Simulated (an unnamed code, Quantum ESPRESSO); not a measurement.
# Thickness dependence of honeycomb GeS, part 6 of 7

Aim: screening, gap and ionisation potential of honeycomb GeS against the number of layers.

Quantum ESPRESSO 7.5; plane-wave DFT, RPBE, GBRV ultrasoft pseudopotentials made under PBE; geometry by the unnamed code with PAW datasets.

So far. Step 13 (Potential by pp.x, 2 layers): The slope in the vacuum is 0.100 eV/Å for an applied 0.10 V/Å, as it should be. Step 14 (Band structure, 2 layers: no field): Along this path the valence top lies between K and Γ and the conduction bottom between Γ and M.

### Step 16. Relaxation with the unnamed code, 3 layers

Level of this step: plane-wave DFT, PBE-D3(BJ), unnamed-code PAW (unnamed code).

System of this step: honeycomb GeS, 3 layers, AA' stacking. The cell holds 6 atoms: 3 S and 3 Ge. Cell: a = 3.490 Å, b = 3.490 Å, c = 27.680 Å, α = 90.0°, β = 90.0°, γ = 120.0°. It derives from GeS. Vacuum lies along c.

Input file input.yaml:

```yaml
crystal:
  lattice:
    - [3.49, 0.0, 0.0]
    - [-1.745, 3.0224286592, 0.0]
    - [0.0, 0.0, 27.68]
  atoms:
    - { symbol: S, position: [0.6666666667, 0.3333333333, 0.3070809249] }
    - { symbol: Ge, position: [0.3333333333, 0.6666666667, 0.3562138728] }
    - { symbol: S, position: [0.3333333333, 0.6666666667, 0.475433526] }
    - { symbol: Ge, position: [0.6666666667, 0.3333333333, 0.524566474] }
    - { symbol: S, position: [0.6666666667, 0.3333333333, 0.6437861272] }
    - { symbol: Ge, position: [0.3333333333, 0.6666666667, 0.6929190751] }
kpoints:
  mp_grid: { grid: [12, 12, 1] }
hamiltonian:
  xc: pbe
  dispersion: d3bj
scf:
  occupations: { method: fermi_dirac, width: 0.05 }
  convergence: { dr2_threshold: 1.0e-08 }
efield:
  axis: 3
  dipole_correction: true
  ramp_position: 0.97
  ramp_width: 0.04
relax:
  f_tol: 0.01
  cell: { fix: [c, alpha, beta] }
output:
  write_potential: true
  write_density: true
  volumetric_format: npy
```

Launch:

```sh
> dft run input.yaml --threads 4 --pin off --max-ram 8192MiB --backend cpu --events-out ev --progress --plain --runs-dir out
```

Numbers of over 12 decimals in the logs are rounded to 6 here.

The program printed:

```text
[...]
Crystal: 6 atoms, lattice volume = 291.976 Å³
Basis set: ecut = 420 eV, 5703 PW (Γ), exchange–correlation on 48×48×384 points (8 copies of the dense FFT grid, shifted against one another)
Bands: 36, of which v1, the nominal top of the filled ones, is band 30 counted from 1 (29 counted from 0)
Symmetry: 6 space group operations
[...]
k-points: 19 of 144 (time reversal used)
[...]
SCF iter   1: F=—  HF=-15593.625568 eV  |F-HF|=—  |Δ(HF+E_count)|=         —  Δρ=2.17e-3  dr2=4.58e-2  ethr=1.77e-3  p=0.159 e·Å  D=9.82e-2 V/Å  ΔV_dip=-2.72 eV  dr2_dipole=9.53e-3  V_vac-E_F(+/−)=3.38/6.10 eV  ⟨swp⟩=7.6  Hψ=2991  notcnv=0
[...]
SCF iter  10: F=-15593.618243 eV  HF=-15593.618243 eV  |F-HF|=7.93e-9  |Δ(HF+E_count)|=   5.69e-8  Δρ=8.04e-7  dr2=2.28e-9  ethr=1.67e-11  p=0.130 e·Å  D=8.05e-2 V/Å  ΔV_dip=-2.23 eV  dr2_dipole=1.91e-10  V_vac-E_F(+/−)=3.61/5.84 eV  ⟨swp⟩=8.9  Hψ=4310  notcnv=0
SCF 1 converged in 10 iterations: F = -15593.618243 eV  dr2 = 2.28e-9
[...]
relax step   1: F+E_penalty+E_count = -15593.61824291 eV  Δ(F+E_penalty+E_count) = +0.000e0 eV  max|allowed force component| = 2.677e-1 eV/Å  Δτ_max = 0.0000 Å  P = +0.384 GPa  Ω = 291.976 Å³  fix = [c, alpha, beta]  reactions: c +1.196 GPa  (10 SCF iters, accepted)
Crystal: 6 atoms, lattice volume = 293.722 Å³
Basis set: ecut = 420 eV, 5715 PW (Γ), exchange–correlation on 48×48×384 points (8 copies of the dense FFT grid, shifted against one another)
[...]
SCF iter  10: F=-15593.689752 eV  HF=-15593.689752 eV  |F-HF|=9.69e-9  |Δ(HF+E_count)|=   4.80e-8  Δρ=1.14e-6  dr2=7.75e-9  ethr=1.67e-11  p=0.128 e·Å  D=7.91e-2 V/Å  ΔV_dip=-2.19 eV  dr2_dipole=2.12e-10  V_vac-E_F(+/−)=3.67/5.86 eV  ⟨swp⟩=7.5  Hψ=4505  notcnv=0
SCF 2 converged in 10 iterations: F = -15593.689752 eV  dr2 = 7.75e-9
relax step   2: F+E_penalty+E_count = -15593.68975177 eV  Δ(F+E_penalty+E_count) = -7.151e-2 eV  max|allowed force component| = 1.615e-1 eV/Å  Δτ_max = 0.1949 Å  P = +0.135 GPa  Ω = 293.722 Å³  energy of the carried Pulay correction = -8.928e-5 eV  fix = [c, alpha, beta]  reactions: c +0.844 GPa  (10 SCF iters, accepted)
Crystal: 6 atoms, lattice volume = 289.677 Å³
Basis set: ecut = 420 eV, 5691 PW (Γ), exchange–correlation on 48×48×384 points (8 copies of the dense FFT grid, shifted against one another)
[...]
SCF iter  10: F=-15593.721583 eV  HF=-15593.721583 eV  |F-HF|=8.73e-10  |Δ(HF+E_count)|=   3.60e-9  Δρ=8.00e-7  dr2=4.48e-9  ethr=1.67e-11  p=0.127 e·Å  D=7.93e-2 V/Å  ΔV_dip=-2.20 eV  dr2_dipole=1.30e-10  V_vac-E_F(+/−)=3.74/5.94 eV  ⟨swp⟩=7.0  Hψ=4388  notcnv=0
SCF 3 converged in 10 iterations: F = -15593.721583 eV  dr2 = 4.48e-9
relax step   3: F+E_penalty+E_count = -15593.72158278 eV  Δ(F+E_penalty+E_count) = -3.183e-2 eV  max|allowed force component| = 8.225e-2 eV/Å  Δτ_max = 0.1946 Å  P = +0.019 GPa  Ω = 289.677 Å³  energy of the carried Pulay correction = +1.184e-4 eV  fix = [c, alpha, beta]  reactions: c +0.162 GPa  (10 SCF iters, accepted)
[...]
relax step   4: F+E_penalty+E_count = -15593.72891079 eV  Δ(F+E_penalty+E_count) = -7.328e-3 eV  max|allowed force component| = 1.763e-2 eV/Å  Δτ_max = 0.1081 Å  P = +0.043 GPa  Ω = 289.283 Å³  energy of the carried Pulay correction = +1.388e-4 eV  fix = [c, alpha, beta]  reactions: c +0.113 GPa  (10 SCF iters, accepted)
[...]
relax step   5: F+E_penalty+E_count = -15593.72988349 eV  Δ(F+E_penalty+E_count) = -9.727e-4 eV  max|allowed force component| = 1.215e-2 eV/Å  Δτ_max = 0.0448 Å  P = -0.005 GPa  Ω = 289.131 Å³  energy of the carried Pulay correction = +1.466e-4 eV  fix = [c, alpha, beta]  reactions: c +0.007 GPa  (9 SCF iters, accepted)
[...]
relax step   6: F+E_penalty+E_count = -15593.72990375 eV  Δ(F+E_penalty+E_count) = -2.027e-5 eV  max|allowed force component| = 2.016e-2 eV/Å  Δτ_max = 0.0371 Å  P = +0.008 GPa  Ω = 289.139 Å³  energy of the carried Pulay correction = +1.462e-4 eV  fix = [c, alpha, beta]  reactions: c +0.019 GPa  (8 SCF iters, accepted)
[...]
relax step   7: F+E_penalty+E_count = -15593.73003599 eV  Δ(F+E_penalty+E_count) = -1.322e-4 eV  max|allowed force component| = 3.355e-3 eV/Å  Δτ_max = 0.0170 Å  P = -0.004 GPa  Ω = 289.002 Å³  energy of the carried Pulay correction = +1.534e-4 eV  fix = [c, alpha, beta]  reactions: c -0.017 GPa  (8 SCF iters, accepted)
[...]
SCF iter   3: F=-15593.729894 eV  HF=-15593.729894 eV  |F-HF|=9.88e-9  |Δ(HF+E_count)|=   7.99e-9  Δρ=1.13e-6  dr2=8.52e-9  ethr=1.67e-11  p=0.124 e·Å  D=7.78e-2 V/Å  ΔV_dip=-2.15 eV  dr2_dipole=3.18e-9  V_vac-E_F(+/−)=3.78/5.93 eV  ⟨swp⟩=11.7  Hψ=4614  notcnv=0
SCF 8 converged in 3 iterations: F = -15593.729894 eV  dr2 = 8.52e-9
relax step   8: F+E_penalty+E_count = -15593.72989449 eV  Δ(F+E_penalty+E_count) = +1.415e-4 eV  max|allowed force component| = 3.383e-3 eV/Å  Δτ_max = 0.0000 Å  P = -0.004 GPa  Ω = 289.002 Å³  fix = [c, alpha, beta]  reactions: c -0.016 GPa  stress off target by 1.58e-3 GPa on what of the cell is left free  SCF on the basis re-selected at this cell (its energy is not comparable with the rows above)  (3 SCF iters)
[...]
SCF converged after 3 iterations
Free energy (F): -15593.729894 eV
[...]
Internal energy: -15593.729867 eV  (E = F + TS)
E sigma→0 (E₀):  -15593.729881 eV
Entropy (-TS):   -0.000027 eV (-0.005 meV/atom)
Fermi energy:    0.645413 eV
Dipole field:    D = 0.077693 V/Å  (p = 0.124086 e·Å, saw-weighted, corrected)
Work function:   Φ+ = 3.7821 eV   Φ− = 5.9327 eV
[...]
--- Forces (eV/Å), atoms counted from 1 ---
  atom   1  S     -0.00000000     0.00000000     0.00338728
  atom   2  Ge     0.00000000     0.00000000    -0.00326417
  atom   3  S      0.00000000     0.00000000     0.00334350
  atom   4  Ge    -0.00000000    -0.00000000    -0.00151281
  atom   5  S     -0.00000000    -0.00000000     0.00044178
  atom   6  Ge     0.00000000     0.00000000    -0.00236751
  max |Σ_I F_I| component: 2.81e-5 eV/Å
--- Stress (GPa, compression-positive) ---
        0.001581      -0.000000      -0.000000
       -0.000000       0.001581      -0.000000
       -0.000000      -0.000000      -0.016250
  P = ⅓ Tr σ = -0.0044 GPa (-0.044 kbar)
--- Band table (eV; the first three rows and the last of 19) ---
  k-point 0: bands = [... 26 lower, -1.0122, -0.3077, -0.3077, -0.0282, 1.7297, 2.6054, 3.3379, 3.8626, ... 2 higher]
  k-point 1: bands = [... 26 lower, -0.9295, -0.8752, -0.4341, 0.0612, 2.0816, 2.9234, 3.6458, 3.6667, ... 2 higher]
  k-point 2: bands = [... 26 lower, -1.4695, -0.7835, -0.7449, 0.1397, 2.0627, 2.8208, 3.5411, 3.6643, ... 2 higher]
  k-point 18: bands = [... 26 lower, -2.1724, -2.1156, -1.3929, -0.6631, 1.1928, 1.9209, 2.6948, 3.4087, ... 2 higher]
--- Relaxed structure (7 steps of the walk, 7 accepted, 1 SCFs on fresh bases) ---
[...]
cell:  # Å, volume = 289.0017 Å³
    - [3.472177, 0, 0]
    - [-1.736088, 3.006993, 0]
    - [0, 0, 27.68]
  atoms:
    - { symbol: S, position: [0.666667, 0.333333, 0.288505] }
    - { symbol: Ge, position: [0.333333, 0.666667, 0.337777] }
    - { symbol: S, position: [0.333333, 0.666667, 0.475245] }
    - { symbol: Ge, position: [0.666667, 0.333333, 0.524553] }
    - { symbol: S, position: [0.666667, 0.333333, 0.662326] }
    - { symbol: Ge, position: [0.333333, 0.666667, 0.711594] }
```

The job ended after 38 s (4 threads of Arm Neoverse V1, shared host; peak memory 0.63 GiB; 2.4 min of CPU time).

The steps of the relaxation:

```tsv
step	energy less that of the first step (eV)	largest force component (eV/Å)	pressure (GPa)	volume (Å³)
1	0.0000	0.2677	0.38	291.98
2	-0.0715	0.1615	0.13	293.72
3	-0.1033	0.0823	0.02	289.68
4	-0.1107	0.0176	0.04	289.28
5	-0.1116	0.0121	0.00	289.13
6	-0.1117	0.0202	0.01	289.14
7	-0.1118	0.0034	0.00	289.00
8*	-0.1117	0.0034	0.00	289.00
```

Relaxation steps marked * repeat the geometry before them on a plane-wave basis chosen anew for their cell, so energy and pressure can jump there.

Forces are held to the 6 operations that the run works with; a distortion that breaks them can't arise in this run.

```tsv
cell as run	before	after	change
a (Å)	3.490	3.472	-0.5 %
b (Å)	3.490	3.472	-0.5 %
```

The atoms that moved most (Å, along periodic axes as changes of fractional coordinates times the final cell, across vacuum about the mean position):

```tsv
atom	dx	dy	dz	length
Ge6	0.000	0.000	0.517	0.517
S1	0.000	0.000	-0.514	0.514
S5	0.000	0.000	0.513	0.513
Ge2	0.000	0.000	-0.510	0.510
S3	0.000	0.000	-0.005	0.005
```

The relaxed structure:

```cif
data_structure
_symmetry_space_group_name_H-M 'P 1'
_symmetry_Int_Tables_number 1
_cell_length_a 3.4722
_cell_length_b 3.4722
_cell_length_c 27.6800
_cell_angle_alpha 90.000
_cell_angle_beta 90.000
_cell_angle_gamma 120.000
_cell_volume 289.00
loop_
_atom_site_label
_atom_site_type_symbol
_atom_site_fract_x
_atom_site_fract_y
_atom_site_fract_z
_atom_site_occupancy
S1 S 0.66667 0.33333 0.28850 1
Ge2 Ge 0.33333 0.66667 0.33778 1
S3 S 0.33333 0.66667 0.47525 1
Ge4 Ge 0.66667 0.33333 0.52455 1
S5 S 0.66667 0.33333 0.66233 1
Ge6 Ge 0.33333 0.66667 0.71159 1
```

Read from the output:

| Item | Value |
| --- | --- |
| free energy | -15593.7299 eV |
| Fermi energy | 0.6454 eV |
| gap by band count | 0.9170 eV |
| dipole along the normal | 0.1241 e·Å |
| vacuum level at the upper face over a Fermi level inside the gap | 3.782 eV |
| vacuum level at the lower face over a Fermi level inside the gap | 5.933 eV |

### Step 17. SCF with pw.x, 3 layers: no field

Level of this step: plane-wave DFT, RPBE, GBRV ultrasoft pseudopotentials made under PBE (Quantum ESPRESSO 7.5). input_dft overrides the functional of the files.

Input file n3.f0.in:

```
&control
  prefix = 'n3.f0'
  outdir = './out'
  pseudo_dir = './pseudo'
  calculation = 'scf'
  tprnfor = .true.
  tefield = .true.
  dipfield = .true.
/
&system
  ibrav = 0
  nat = 6
  ntyp = 2
  ecutwfc = 40
  ecutrho = 200
  input_dft = 'rpbe'
  occupations = 'smearing'
  smearing = 'fd'
  degauss = 0.004
  edir = 3
  emaxpos = 0.97
  eopreg = 0.04
  eamp = 0.0
  nbnd = 34
/
&electrons
  conv_thr = 1e-09
  mixing_beta = 0.4
  electron_maxstep = 120
  mixing_mode = 'plain'
/
ATOMIC_SPECIES
  S   32.0600  s_pbe_v1.4.uspp.F.UPF
  Ge  72.6300  ge_pbe_v1.4.uspp.F.UPF
CELL_PARAMETERS angstrom
  3.47217682838789 -0.00000000000000 0.00000000000000
  -1.73608841419394 3.00699333981559 -0.00000000000000
  0.00000000000000 -0.00000000000000 27.68000000000000
ATOMIC_POSITIONS crystal
  S   0.666666666667 0.333333333333 0.288504924475
  Ge  0.333333333333 0.666666666667 0.337776512863
  S   0.333333333333 0.666666666667 0.475245174228
  Ge  0.666666666667 0.333333333333 0.524552997971
  S   0.666666666667 0.333333333333 0.662326305326
  Ge  0.333333333333 0.666666666667 0.711594085138
K_POINTS automatic
  12 12 1 0 0 0
```

Launch:

```sh
> OMP_NUM_THREADS=1 mpirun -n 4 pw.x -nk 4 -in n3.f0.in > n3.f0.out
```

The program printed:

```text
[banner, memory and clock lines left out]
Program PWSCF v.7.5 starts
[...]
number of electrons       =        60.00
     number of Kohn-Sham states=           34
     kinetic-energy cutoff     =      40.0000  Ry
     charge density cutoff     =     200.0000  Ry
[...]
number of k points=    74  Fermi-Dirac smearing, width (Ry)=  0.0040
[...]
Dense  grid:    93217 G-vectors     FFT dimensions: (  30,  30, 240)
[...]
negative rho (up, down):  2.200E-04 0.000E+00
[...]
Starting wfcs are   39 randomized atomic wfcs
[...]
negative rho (up, down):  9.765E-05 0.000E+00
[...]
estimated scf accuracy    <       0.31046762 Ry
[...]
negative rho (up, down):  7.360E-05 0.000E+00
[...]
estimated scf accuracy    <      90.40575288 Ry
[...]
negative rho (up, down):  6.552E-05 0.000E+00
[...]
estimated scf accuracy    <       0.07979900 Ry
[...]
negative rho (up, down):  4.482E-05 0.000E+00
[...]
estimated scf accuracy    <       0.04372746 Ry
[...]
negative rho (up, down):  1.764E-05 0.000E+00
[...]
estimated scf accuracy    <       0.02907423 Ry
[...]
negative rho (up, down):  2.120E-05 0.000E+00
[...]
estimated scf accuracy    <       0.01763201 Ry
[...]
negative rho (up, down):  2.456E-05 0.000E+00
[...]
estimated scf accuracy    <       0.01281972 Ry
[...]
negative rho (up, down):  2.614E-05 0.000E+00
[...]
estimated scf accuracy    <       0.01123401 Ry
[...]
negative rho (up, down):  2.708E-05 0.000E+00
[...]
estimated scf accuracy    <       0.01001934 Ry
[...]
negative rho (up, down):  2.792E-05 0.000E+00
[...]
estimated scf accuracy    <       0.00935252 Ry
[...]
negative rho (up, down):  4.369E-05 0.000E+00
[...]
estimated scf accuracy    <       0.00795666 Ry
[...]
negative rho (up, down):  4.398E-05 0.000E+00
[...]
estimated scf accuracy    <       0.00030062 Ry
[...]
negative rho (up, down):  4.595E-05 0.000E+00
[...]
estimated scf accuracy    <       0.00035782 Ry
[...]
negative rho (up, down):  4.714E-05 0.000E+00
[...]
estimated scf accuracy    <       0.00001553 Ry
[...]
negative rho (up, down):  4.771E-05 0.000E+00
[...]
estimated scf accuracy    <       0.00001271 Ry
[...]
negative rho (up, down):  4.831E-05 0.000E+00
[...]
estimated scf accuracy    <       0.00000628 Ry
[...]
negative rho (up, down):  4.857E-05 0.000E+00
[...]
estimated scf accuracy    <       0.00000143 Ry
[...]
negative rho (up, down):  4.862E-05 0.000E+00
[...]
estimated scf accuracy    <       0.00000002 Ry
[...]
negative rho (up, down):  4.864E-05 0.000E+00
[...]
estimated scf accuracy    <       0.00000001 Ry
[...]
negative rho (up, down):  4.864E-05 0.000E+00
[...]
Total length         50.2153 bohr
[...]
estimated scf accuracy    <          1.0E-09 Ry
[...]
negative rho (up, down):  4.866E-05 0.000E+00
[...]
Computed dipole along edir(3) :
        Dipole                0.2392 Ry au,          0.6080 Debye
        Dipole field          0.0015 Ry au,
        Potential amp.       -0.1548 Ry
        Total length         50.2153 bohr
[...]
the Fermi energy is     0.7434 ev
!    total energy              =    -713.78635528 Ry
     estimated scf accuracy    <          1.6E-10 Ry
     smearing contrib. (-TS)   =      -0.00000330 Ry
     internal energy E=F+TS    =    -713.78635198 Ry
[...]
one-electron contribution =   -2789.92471678 Ry
     hartree contribution      =    1427.08877901 Ry
     xc contribution           =    -200.48296725 Ry
     ewald contribution        =     849.53218430 Ry
     electric field correction =       0.00036874 Ry
     convergence has been achieved in  21 iterations
     negative rho (up, down):  4.866E-05 0.000E+00
[...]
Total force =     0.006949     Total SCF correction =     0.000079
[...]
```

Numbers from this step:

| Item | Value |
| --- | --- |
| free energy | -9711.5581 eV |
| Fermi energy | 0.7434 eV |
| dipole along the normal | 0.1266 e·Å |
| valence top, on the run's zero | 0.2463 eV |
| conduction bottom, on the run's zero | 1.196 eV |
| gap by band count | 0.9500 eV |

### Step 18. Potential by pp.x, 3 layers

Input file n3.f0.pot.in:

```
&inputpp
  prefix = 'n3.f0'
  outdir = './out'
  filplot = 'n3.f0.pot.dat'
  plot_num = 11
/
```

Launch:

```sh
> OMP_NUM_THREADS=1 mpirun -n 4 pp.x -in n3.f0.pot.in > n3.f0.pot.out
```

This step gave:

| Item | Value |
| --- | --- |
| slope of the potential above | 1.79e-4 eV/Å |
| upper vacuum line continued to the top atoms, over the valence top | 4.145 eV |
| slope of the potential below | -3.34e-5 eV/Å |
| lower vacuum line continued to the bottom atoms, over the valence top | 6.340 eV |
| vacuum level at the upper face over the valence top of the mesh | 4.146 eV |
| vacuum level at the lower face over the valence top of the mesh | 6.340 eV |

### Step 19. Ground state, 3 layers: field 0.1 V/Å

n3.f1.in, as its differences from the input of step 17:

```diff
@@ -1,3 +1,3 @@
 &control
-  prefix = 'n3.f0'
+  prefix = 'n3.f1'
   outdir = './out'
@@ -22,3 +22,3 @@
   eopreg = 0.04
-  eamp = 0.0
+  eamp = 0.00194469
   nbnd = 34
@@ -30,2 +30,3 @@
   mixing_mode = 'plain'
+  startingpot = 'file'
 /
```

Launch:

```sh
> cp -r out/n3.f0.save out/n3.f1.save
> OMP_NUM_THREADS=1 mpirun -n 4 pw.x -nk 4 -in n3.f1.in > n3.f1.out
```

The program printed:

```text
[banner, memory and clock lines left out]
Program PWSCF v.7.5 starts
[...]
number of electrons       =        60.00
     number of Kohn-Sham states=           34
     kinetic-energy cutoff     =      40.0000  Ry
     charge density cutoff     =     200.0000  Ry
[...]
number of k points=    74  Fermi-Dirac smearing, width (Ry)=  0.0040
[...]
Dense  grid:    93217 G-vectors     FFT dimensions: (  30,  30, 240)
[...]
The initial density is read from file :
[...]
negative rho (up, down):  4.866E-05 0.000E+00
[...]
Starting wfcs are   39 randomized atomic wfcs
[...]
negative rho (up, down):  4.877E-05 0.000E+00
[...]
estimated scf accuracy    <       0.00980439 Ry
[...]
negative rho (up, down):  4.861E-05 0.000E+00
[...]
estimated scf accuracy    <       0.16389151 Ry
[...]
negative rho (up, down):  4.867E-05 0.000E+00
[...]
estimated scf accuracy    <       0.00170577 Ry
[...]
negative rho (up, down):  4.872E-05 0.000E+00
[...]
estimated scf accuracy    <       0.00082700 Ry
[...]
negative rho (up, down):  4.880E-05 0.000E+00
[...]
estimated scf accuracy    <       0.00060576 Ry
[...]
negative rho (up, down):  4.881E-05 0.000E+00
[...]
estimated scf accuracy    <       0.00022118 Ry
[...]
negative rho (up, down):  4.883E-05 0.000E+00
[...]
estimated scf accuracy    <       0.00013830 Ry
[...]
negative rho (up, down):  4.885E-05 0.000E+00
[...]
estimated scf accuracy    <       0.00008631 Ry
[...]
negative rho (up, down):  4.887E-05 0.000E+00
[...]
estimated scf accuracy    <       0.00004414 Ry
[...]
negative rho (up, down):  4.889E-05 0.000E+00
[...]
estimated scf accuracy    <       0.00000423 Ry
[...]
negative rho (up, down):  4.889E-05 0.000E+00
[...]
estimated scf accuracy    <       0.00000006 Ry
[...]
negative rho (up, down):  4.889E-05 0.000E+00
[...]
estimated scf accuracy    <       0.00000009 Ry
[...]
negative rho (up, down):  4.889E-05 0.000E+00
[...]
estimated scf accuracy    <       0.00000001 Ry
[...]
negative rho (up, down):  4.889E-05 0.000E+00
[...]
estimated scf accuracy    <          3.1E-09 Ry
[...]
negative rho (up, down):  4.889E-05 0.000E+00
[...]
estimated scf accuracy    <          1.0E-09 Ry
[...]
negative rho (up, down):  4.889E-05 0.000E+00
[...]
Computed dipole along edir(3) :
        Dipole                0.3652 Ry au,          0.9281 Debye
        Dipole field          0.0024 Ry au,
        E field amplitude [Ha a.u.]:  1.9447E-03
        Potential amp.       -0.0410 Ry
        Total length         50.2153 bohr
[...]
the Fermi energy is     0.7806 ev
!    total energy              =    -713.78753083 Ry
     estimated scf accuracy    <          5.6E-11 Ry
     smearing contrib. (-TS)   =      -0.00000049 Ry
     internal energy E=F+TS    =    -713.78753035 Ry
[...]
one-electron contribution =   -2789.90098541 Ry
     hartree contribution      =    1427.06737649 Ry
     xc contribution           =    -200.48554465 Ry
     ewald contribution        =     849.53218430 Ry
     electric field correction =      -0.00056108 Ry
     convergence has been achieved in  16 iterations
     negative rho (up, down):  4.889E-05 0.000E+00
[...]
Total force =     0.007527     Total SCF correction =     0.000049
[...]
```

Numbers from this step:

- free energy: -9711.5741 eV
- Fermi energy: 0.7806 eV
- dipole along the normal: 0.1932 e·Å
- valence top, on the run's zero: 0.1695 eV
- conduction bottom, on the run's zero: 1.348 eV
- gap by band count: 1.179 eV

### Step 20. Electrostatic potential, 3 layers

Input file n3.f1.pot.in:

```
&inputpp
  prefix = 'n3.f1'
  outdir = './out'
  filplot = 'n3.f1.pot.dat'
  plot_num = 11
/
```

Launch:

```sh
> OMP_NUM_THREADS=1 mpirun -n 4 pp.x -in n3.f1.pot.in > n3.f1.pot.out
```

Read from the output:

```
slope of the potential above                                          : 0.1001 eV/Å
upper vacuum line continued to the top atoms, over the valence top    : 4.239 eV
slope of the potential below                                          : 0.09996 eV/Å
lower vacuum line continued to the bottom atoms, over the valence top : 6.417 eV
```

The slope in the vacuum is 0.100 eV/Å for an applied 0.10 V/Å, as it should be.

[end of part 6 of 7]

[Logs are printed without paths, hosts, clocks, repeated set-up lines and the standing remarks that a program may print on its own settings, such as how far it seeks lower states.]

[Hosts, paths, dates, database ids (printed as entryN), source tags and the programs' standing remarks are cut or masked in the printed files.]

[Maps of the electrostatic potential energy from the unnamed code leave out the sawtooth potential of an applied field or a dipole correction, so their vacuum need not be flat; planar profiles and work functions include it.]
